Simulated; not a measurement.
# ZnBr2 (138 atoms) in the fluid state

What local order and mobility does ZnBr2 (138 atoms) show in DFT dynamics?

Main program and level: unnamed code; Kohn-Sham DFT, PBE+D3(BJ), PAW (set soft_2), plane waves.

## (1) Starting point

The cell holds 138 atoms: 46 Zn and 92 Br. Its edges and angles: a = 17.097 Å, b = 17.097 Å, c = 17.097 Å, α = 90.0°, β = 90.0°, γ = 90.0°. 138 atoms (46 Zn, 92 Br) packed at random in a cube at 3.44 g/cm³ and pushed apart as soft spheres, cations and anions kept from their own kind; a start for melting by ab initio MD, not an equilibrated structure. The density is the measured one of the melt at 700 K (3.4417 g/cm³).

What the set-up can't give: Only the Γ point is sampled, in a cell whose shortest periodic width is 17 Å.

## (2) Single point at the start

The forces at the start show how far the geometry lies from a minimum of this functional.

input.yaml

```yaml
crystal:
  lattice:
    - [17.0973, 0.0, 0.0]
    - [0.0, 17.0973, 0.0]
    - [0.0, 0.0, 17.0973]
  atoms:
    - { symbol: Zn, position: [0.42102, 0.16173, 0.3578] }
    - { symbol: Zn, position: [0.8627, 0.01366, 0.05188] }
    - { symbol: Zn, position: [0.98043, 0.99667, 0.35821] }
    - { symbol: Zn, position: [0.36669, 0.22444, 0.86963] }
    [... 128 atom lines left out ...]
    - { symbol: Br, position: [0.35788, 0.32933, 0.38215] }
    - { symbol: Br, position: [0.75784, 0.52528, 0.79164] }
    - { symbol: Br, position: [0.41463, 0.81409, 0.96529] }
    - { symbol: Br, position: [0.49812, 0.68541, 0.16716] }
    - { symbol: Br, position: [0.32123, 0.64074, 0.67284] }
    - { symbol: Br, position: [0.01174, 0.59261, 0.50828] }
kpoints:
  mp_grid: { grid: [1, 1, 1] }
hamiltonian:
  xc: pbe
  dispersion: d3bj
scf:
  occupations: { method: fermi_dirac, width: 0.09 }
output:
  forces: true
```

Started as:

```
dft run input.yaml --threads 32 --pin off --max-ram 143360MiB --backend cuda --events-out ev --progress --plain --runs-dir out
```

The job ended after 2.2 s (1 × NVIDIA GB200 with 32 threads of Arm Neoverse V2, shared host; peak memory 1.9 GiB; 6.9 s of CPU time).

That memory is the host's; the program planned up to 11.1 GiB on the GPU. Forces of this run were stored rounded, and per-atom blocks of the log weren't kept.

The program notes that the dispersion model switches parameters near this geometry.

Read from the output:

```
free energy            : -408777.2367 eV
free energy per atom   : -2962.1539 eV/atom
SCF cycles             : 12
r.m.s. force component : 0.5757 eV/Å
longest force          : 2.17 eV/Å
Fermi energy           : 1.487 eV
```

The r.m.s. force component of 0.58 eV/Å sets the starting point.

Length of the force by element:

| element | coordination | atoms | mean length of the force (eV/Å) | spread | least | most |
| --- | --- | --- | --- | --- | --- | --- |
| Br | all | 92 | 0.817 | 0.379 | 0.212 | 1.92 |
| Zn | all | 46 | 1.06 | 0.483 | 0.183 | 2.17 |

## (3) Melting at 1050 K

The random start is held at a high temperature, to make it forget its packing.

Changes to input.yaml since step 2:

```diff
@@ -16 +16,8 @@
   forces: true
+md:
+  timestep: 3
+  n_steps: 230
+  ensemble: nvt_langevin
+  temperature: 1050
+  initial_velocities: maxwell_boltzmann
+  seed: 6143
```

The job ended after 4.4 min (1 × NVIDIA GB200 with 32 threads; peak memory 2 GiB; 14 min of CPU time).

That memory is the host's.

The program notes that it switched symmetry off.

The trajectory, sampled:

| time (fs) | T (K) | potential (meV/atom) |
| --- | --- | --- |
| 0.0 | 1042 | 0.0 |
| 45.0 | 1482 | -66.9 |
| 99.0 | 1543 | -166.3 |
| 144.0 | 1617 | -229.3 |
| 189.0 | 1416 | -252.6 |
| 234.0 | 1458 | -293.8 |
| 288.0 | 1382 | -320.9 |
| 333.0 | 1496 | -346.2 |
| 369.0 | 1261 | -367.8 |
| 414.0 | 1253 | -377.6 |
| 468.0 | 1296 | -397.7 |
| 513.0 | 1196 | -399.3 |
| 549.0 | 1320 | -433.8 |
| 594.0 | 1131 | -421.0 |
| 648.0 | 996 | -423.7 |
| 690.0 | 1151 | -438.5 |

Mean square displacement from the first frame to the last: Zn 3.3 Å², Br 2.0 Å².

Mean square displacement against time lag:

| time lag (fs) | Br (Å²) | Zn (Å²) |
| --- | --- | --- |
| 3 | 3.6e-4 | 4.6e-4 |
| 15 | 0.00873 | 0.0111 |
| 30 | 0.0329 | 0.0413 |
| 45 | 0.0689 | 0.0853 |
| 60 | 0.113 | 0.138 |
| 72 | 0.152 | 0.183 |
| 87 | 0.204 | 0.243 |
| 102 | 0.257 | 0.305 |
| 117 | 0.311 | 0.370 |
| 129 | 0.354 | 0.423 |
| 144 | 0.408 | 0.492 |
| 159 | 0.460 | 0.561 |
| 174 | 0.511 | 0.630 |
| 186 | 0.551 | 0.685 |
| 201 | 0.599 | 0.754 |
| 216 | 0.647 | 0.821 |
| 231 | 0.694 | 0.888 |
| 243 | 0.731 | 0.940 |
| 258 | 0.776 | 1.01 |
| 273 | 0.820 | 1.07 |
| 288 | 0.863 | 1.14 |
| 300 | 0.896 | 1.20 |
| 315 | 0.937 | 1.27 |
| 330 | 0.977 | 1.34 |
| 345 | 1.02 | 1.41 |

Over the second half of 690 fs the temperature averages 1209 K, falling from about 1283 to 1100 K (means over the first and last quarter of that half). From first frame to last Zn has the largest mean square displacement, 3.3 Å² at the end; the farthest move is 3.93 Å. By the end of the lags followed (0.34 ps), the least mobile element has a mean square displacement of 1.0 Å², too little over such short lags to show that the memory of the start is lost. The mean temperature of 1209 K lies well off the 1050 K of the input, so the thermostat hasn't yet brought the run to equilibrium. The run spans 0.69 ps, too short for its means to be equilibrium values.

## (4) Brought to 700 K

A Langevin thermostat brings the cell to the temperature of interest.

input.yaml

```yaml
crystal:
  lattice:
    - [17.0973, 0.0, 0.0]
    - [0.0, 17.0973, 0.0]
    - [0.0, 0.0, 17.0973]
  atoms:
    - { symbol: Zn, position: [0.45245, 0.1398, 0.44637] }
    - { symbol: Zn, position: [0.8367, 0.0817, 0.97491] }
    - { symbol: Zn, position: [0.9044, 0.97902, 0.32145] }
    - { symbol: Zn, position: [0.29912, 0.22154, 0.822] }
    [... 128 atom lines left out ...]
    - { symbol: Br, position: [0.38165, 0.23628, 0.38485] }
    - { symbol: Br, position: [0.70949, 0.62248, 0.76128] }
    - { symbol: Br, position: [0.43556, 0.79137, 0.98559] }
    - { symbol: Br, position: [0.47843, 0.6479, 0.15288] }
    - { symbol: Br, position: [0.35834, 0.61553, 0.61418] }
    - { symbol: Br, position: [0.07278, 0.52254, 0.4278] }
kpoints:
  mp_grid: { grid: [1, 1, 1] }
hamiltonian:
  xc: pbe
  dispersion: d3bj
scf:
  occupations: { method: fermi_dirac, width: 0.06 }
output:
  forces: true
md:
  timestep: 3
  n_steps: 170
  ensemble: nvt_langevin
  temperature: 700
  initial_velocities: maxwell_boltzmann
  seed: 1988
```

It took 3.2 min on 1 × NVIDIA GB200 with 32 threads; peak memory 1.9 GiB.

That memory is the host's.

The trajectory, sampled:

| time (fs) | T (K) | potential (meV/atom) |
| --- | --- | --- |
| 0.0 | 695 | 0.0 |
| 36.0 | 803 | -10.0 |
| 72.0 | 756 | -15.9 |
| 102.0 | 746 | -23.3 |
| 138.0 | 791 | -32.9 |
| 174.0 | 826 | -38.3 |
| 210.0 | 759 | -39.2 |
| 246.0 | 713 | -44.1 |
| 270.0 | 692 | -38.6 |
| 306.0 | 680 | -45.8 |
| 342.0 | 712 | -50.3 |
| 378.0 | 703 | -47.3 |
| 408.0 | 676 | -44.9 |
| 438.0 | 662 | -54.1 |
| 474.0 | 672 | -62.1 |
| 510.0 | 705 | -61.7 |

Mean square displacement from the first frame to the last: Zn 0.63 Å², Br 0.59 Å².

The mean square displacement by time lag:

| time lag (fs) | Br (Å²) | Zn (Å²) |
| --- | --- | --- |
| 3 | 2.0e-4 | 2.4e-4 |
| 12 | 0.00316 | 0.00374 |
| 24 | 0.0120 | 0.0140 |
| 33 | 0.0216 | 0.0250 |
| 45 | 0.0375 | 0.0425 |
| 54 | 0.0511 | 0.0568 |
| 66 | 0.0705 | 0.0764 |
| 75 | 0.0856 | 0.0911 |
| 87 | 0.106 | 0.110 |
| 96 | 0.121 | 0.125 |
| 108 | 0.141 | 0.143 |
| 117 | 0.156 | 0.158 |
| 129 | 0.175 | 0.177 |
| 138 | 0.189 | 0.192 |
| 150 | 0.208 | 0.212 |
| 159 | 0.221 | 0.227 |
| 171 | 0.239 | 0.247 |
| 180 | 0.252 | 0.262 |
| 192 | 0.268 | 0.281 |
| 201 | 0.281 | 0.295 |
| 213 | 0.297 | 0.313 |
| 222 | 0.309 | 0.326 |
| 234 | 0.325 | 0.342 |
| 243 | 0.336 | 0.354 |
| 255 | 0.351 | 0.369 |

Over the second half of 510 fs the temperature averages 699 K with swings of 31 K r.m.s. From first frame to last Zn has the largest mean square displacement, 0.63 Å² at the end; the farthest move is 1.78 Å. The run spans 0.51 ps, too short for its means to be equilibrium values.

## (5) Liquid at 700 K

The hot cell is sampled with a Nosé–Hoover thermostat, which disturbs diffusion little, and with stress on.

input.yaml

```yaml
crystal:
  lattice:
    - [17.0973, 0.0, 0.0]
    - [0.0, 17.0973, 0.0]
    - [0.0, 0.0, 17.0973]
  atoms:
    - { symbol: Zn, position: [0.44426, 0.18899, 0.45345] }
    - { symbol: Zn, position: [0.84076, 0.05075, 0.97816] }
    - { symbol: Zn, position: [0.91775, 0.97761, 0.32341] }
    - { symbol: Zn, position: [0.27167, 0.23228, 0.8357] }
    [... 128 atom lines left out ...]
    - { symbol: Br, position: [0.35752, 0.28396, 0.42251] }
    - { symbol: Br, position: [0.73513, 0.63033, 0.74448] }
    - { symbol: Br, position: [0.44986, 0.77284, 0.99275] }
    - { symbol: Br, position: [0.51503, 0.63448, 0.18086] }
    - { symbol: Br, position: [0.34777, 0.67937, 0.65031] }
    - { symbol: Br, position: [0.98913, 0.48387, 0.47047] }
kpoints:
  mp_grid: { grid: [1, 1, 1] }
hamiltonian:
  xc: pbe
  dispersion: d3bj
scf:
  occupations: { method: fermi_dirac, width: 0.06 }
output:
  forces: true
  stress: true
md:
  timestep: 3
  n_steps: 690
  ensemble: nvt_nose_hoover
  temperature: 700
  initial_velocities: maxwell_boltzmann
  seed: 4106
```

It took 9.7 min on 1 × NVIDIA GB200 with 32 threads; peak memory 2.1 GiB.

That memory is the host's.

The program notes that the SCF threshold is loose for the stress.

Rows from the run:

| time (fs) | T (K) | potential (meV/atom) | conserved (meV/atom) |
| --- | --- | --- | --- |
| 0.0 | 700 | 0.0 | 0.00 |
| 147.0 | 796 | -4.3 | -0.02 |
| 273.0 | 717 | 0.8 | -0.01 |
| 420.0 | 729 | -14.9 | -0.01 |
| 567.0 | 742 | -29.5 | -0.04 |
| 693.0 | 673 | -34.0 | -0.04 |
| 840.0 | 698 | -48.4 | -0.05 |
| 972.0 | 666 | -47.8 | -0.05 |
| 1095.0 | 730 | -49.1 | -0.04 |
| 1239.0 | 662 | -49.5 | -0.05 |
| 1386.0 | 691 | -63.2 | -0.06 |
| 1512.0 | 664 | -58.6 | -0.05 |
| 1659.0 | 723 | -48.8 | -0.05 |
| 1806.0 | 731 | -52.5 | -0.07 |
| 1932.0 | 629 | -56.6 | -0.06 |
| 2070.0 | 733 | -69.4 | -0.08 |

Mean square displacement from the first frame to the last: Zn 3.6 Å², Br 2.9 Å².

The mean square displacement by time lag:

| time lag (fs) | Br (Å²) | Zn (Å²) |
| --- | --- | --- |
| 3 | 2.0e-4 | 2.5e-4 |
| 45 | 0.0410 | 0.0492 |
| 87 | 0.129 | 0.143 |
| 132 | 0.241 | 0.255 |
| 216 | 0.466 | 0.499 |
| 261 | 0.585 | 0.623 |
| 303 | 0.684 | 0.722 |
| 345 | 0.770 | 0.810 |
| 390 | 0.853 | 0.900 |
| 432 | 0.930 | 0.983 |
| 474 | 1.01 | 1.06 |
| 561 | 1.16 | 1.24 |
| 603 | 1.23 | 1.32 |
| 648 | 1.31 | 1.40 |
| 690 | 1.37 | 1.48 |
| 732 | 1.44 | 1.55 |
| 777 | 1.50 | 1.62 |
| 819 | 1.55 | 1.68 |
| 906 | 1.66 | 1.80 |
| 948 | 1.72 | 1.86 |
| 990 | 1.77 | 1.92 |
| 1035 | 1.83 | 1.99 |

The vibrational density of states has structure finer than the step of the table below, so its rows give means over 50 cm⁻¹, whole bins alone (the curve runs from 0 to 1498 cm⁻¹). Peaks (cm⁻¹: height): Br 40.2: 5.3; Zn 60.3: 2.28, 191.0: 1.25.

From 553 steps of 3.0 fs, resolution about 20 cm-1. The vibrational density of states by wavenumber; means over each step; values in 1e-3 per cm⁻¹:

| wavenumber (cm⁻¹) | Br | Zn |
| --- | --- | --- |
| 50 | 4.95 | 2.05 |
| 100 | 2.55 | 1.11 |
| 150 | 1.86 | 0.766 |
| 200 | 1.35 | 1.09 |
| 250 | 0.399 | 0.560 |
| 300 | 0.163 | 0.262 |
| 350 | 0.0463 | 0.0702 |
| 400 | 0.0166 | 0.0244 |
| 450 | 0.00792 | 0.0117 |
| 500 | 0.00426 | 0.00662 |
| 550 | 0.00173 | 0.00257 |
| 600 | 7.8e-4 | 8.4e-4 |
| 650 | 3.0e-4 | 3.6e-4 |
| 700 | 1.6e-4 | 2.0e-4 |

Over the second half of 2070 fs the temperature averages 706 K with swings of 46 K r.m.s. The conserved energy stays within 0.08 meV/atom. From first frame to last Zn has the largest mean square displacement, 3.6 Å² at the end; the farthest move is 3.71 Å. By the end of the lags followed (1.03 ps), the least mobile element has a mean square displacement of 1.8 Å². The vibrational density of states (Br) has its highest peak at 40.2 cm⁻¹. The run spans 2.07 ps, short against slow rearrangements.

## (6) Distances and neighbours late in the run

The g(r) is a mean over the second half; what follows it is taken at the last frame.

Density 3.44 g/cm³, 36.22 Å³ an atom.

Mean of 14 frames. g(r), total and by pair (bins of 0.1 Å):

| r (Å) | total | Br-Br | Br-Zn | Zn-Zn |
| --- | --- | --- | --- | --- |
| 2.05 | 0.00 | 0.00 | 0.00 | 0.00 |
| 2.15 | 0.18 | 0.00 | 0.41 | 0.00 |
| 2.25 | 1.37 | 0.00 | 3.09 | 0.00 |
| 2.35 | 2.89 | 0.00 | 6.50 | 0.00 |
| 2.45 | 3.25 | 0.00 | 7.31 | 0.00 |
| 2.55 | 2.09 | 0.00 | 4.71 | 0.00 |
| 2.65 | 1.11 | 0.00 | 2.50 | 0.00 |
| 2.75 | 0.55 | 0.00 | 1.20 | 0.11 |
| 2.85 | 0.24 | 0.00 | 0.51 | 0.13 |
| 2.95 | 0.16 | 0.00 | 0.28 | 0.31 |
| 3.05 | 0.19 | 0.01 | 0.34 | 0.32 |
| 3.15 | 0.21 | 0.09 | 0.26 | 0.48 |
| 3.25 | 0.33 | 0.31 | 0.19 | 0.96 |
| 3.35 | 0.45 | 0.55 | 0.23 | 0.89 |
| 3.45 | 0.60 | 0.95 | 0.20 | 0.81 |
| 3.55 | 0.85 | 1.44 | 0.28 | 0.81 |
| 3.65 | 1.11 | 2.00 | 0.25 | 0.95 |
| 3.75 | 1.17 | 2.00 | 0.30 | 1.28 |
| 3.85 | 1.49 | 2.55 | 0.45 | 1.45 |
| 3.95 | 1.51 | 2.53 | 0.45 | 1.72 |
| 4.05 | 1.61 | 2.57 | 0.62 | 1.75 |
| 4.15 | 1.49 | 2.36 | 0.61 | 1.50 |
| 4.25 | 1.34 | 1.97 | 0.68 | 1.40 |
| 4.35 | 1.18 | 1.69 | 0.69 | 1.11 |
| 4.45 | 1.06 | 1.36 | 0.80 | 0.94 |
| 4.55 | 0.98 | 1.07 | 0.93 | 0.82 |
| 4.65 | 0.91 | 1.00 | 0.87 | 0.73 |
| 4.75 | 0.88 | 0.80 | 0.97 | 0.88 |
| 4.85 | 0.89 | 0.71 | 1.12 | 0.65 |
| 4.95 | 0.79 | 0.55 | 1.12 | 0.48 |
| 5.05 | 0.87 | 0.62 | 1.19 | 0.61 |
| 5.15 | 0.84 | 0.59 | 1.16 | 0.58 |
| 5.25 | 0.87 | 0.59 | 1.21 | 0.59 |
| 5.35 | 0.89 | 0.52 | 1.32 | 0.66 |
| 5.45 | 0.91 | 0.58 | 1.25 | 0.81 |
| 5.55 | 0.94 | 0.63 | 1.26 | 0.92 |
| 5.65 | 0.94 | 0.62 | 1.29 | 0.77 |
| 5.75 | 0.94 | 0.65 | 1.28 | 0.77 |
| 5.85 | 0.93 | 0.67 | 1.20 | 0.92 |
| 5.95 | 1.00 | 0.72 | 1.33 | 0.82 |
| 6.05 | 0.99 | 0.77 | 1.23 | 0.92 |
| 6.15 | 1.01 | 0.81 | 1.21 | 1.05 |
| 6.25 | 1.03 | 0.88 | 1.16 | 1.12 |
| 6.35 | 1.01 | 0.91 | 1.05 | 1.24 |

Bonds by pair of elements; cutoffs follow the first minimum of g(r), held within bounds set by covalent radii, and pairs that aren't listed don't count as bonded:

| pair A-B | cutoff (Å) | bonds | mean length (Å) | spread (Å) | shortest (Å) | B about A | A about B |
| --- | --- | --- | --- | --- | --- | --- | --- |
| Br-Zn | 3.22 | 178 | 2.49 | 0.18 | 2.19 | 1.94 | 3.87 |

How many atoms have how many bonded neighbours:

| element | mean | 1 | 2 | 3 | 4 | 5 |
| --- | --- | --- | --- | --- | --- | --- |
| Br | 1.94 | 12 | 74 | 6 | 0 | 0 |
| Zn | 3.87 | 0 | 0 | 9 | 34 | 3 |

Bond angles, per cent of each kind in bins of 5°:

| angle (°) | Br-Zn-Br | Zn-Br-Zn |
| --- | --- | --- |
| 70–75 | 0.0 | 4.3 |
| 75–80 | 2.3 | 7.6 |
| 80–85 | 3.5 | 6.5 |
| 85–90 | 3.1 | 5.4 |
| 90–95 | 6.9 | 2.2 |
| 95–100 | 11.9 | 7.6 |
| 100–105 | 13.4 | 9.8 |
| 105–110 | 11.9 | 14.1 |
| 110–115 | 14.2 | 13.0 |
| 115–120 | 10.3 | 10.9 |
| 120–125 | 7.7 | 3.3 |
| 125–130 | 7.7 | 6.5 |
| 130–135 | 1.9 | 4.3 |
| 135–140 | 1.5 | 0.0 |
| 140–145 | 1.9 | 1.1 |
| 145–150 | 0.4 | 0.0 |
| 150–155 | 0.4 | 0.0 |
| 155–160 | 0.0 | 2.2 |
| 160–165 | 0.4 | 0.0 |
| 165–170 | 0.8 | 1.1 |

Bond angles (no mean is given where the spread exceeds 20°):

| angle | count | mean (°) | spread (°) |
| --- | --- | --- | --- |
| Br-Zn-Br | 261 | 110 | 15.7 |
| Zn-Br-Zn | 92 | 106 | 19.5 |

Bond length by coordination (bonds to H left out):

| element | coordination | atoms | mean bond length (Å) |
| --- | --- | --- | --- |
| Br | 1 | 12 | 2.29 |
| Br | 2 | 74 | 2.48 |
| Br | 3 | 6 | 2.64 |
| Zn | 3 | 9 | 2.38 |
| Zn | 4 | 34 | 2.50 |
| Zn | 5 | 3 | 2.57 |

For some of the pairs, g(r) has its first main peak near 2.4 Å (Br-Zn). With the cutoffs above, 80 % of Br atoms have 2 and 74 % of Zn atoms have 4 bonded neighbours. The Br-Zn-Br angle averages 110° with a spread of 16°. Bonds at Br atoms with 1 neighbour average 2.29 Å, against 2.64 Å at those with 3.

(Continued in part 2 of 2.)

[Logs are printed without paths, hosts, clocks, repeated set-up lines and the standing remarks that a program may print on its own settings, such as how far it seeks lower states.]

[Hosts, paths, dates, database ids (printed as entryN), source tags and the programs' standing remarks are cut or masked in the printed files.]
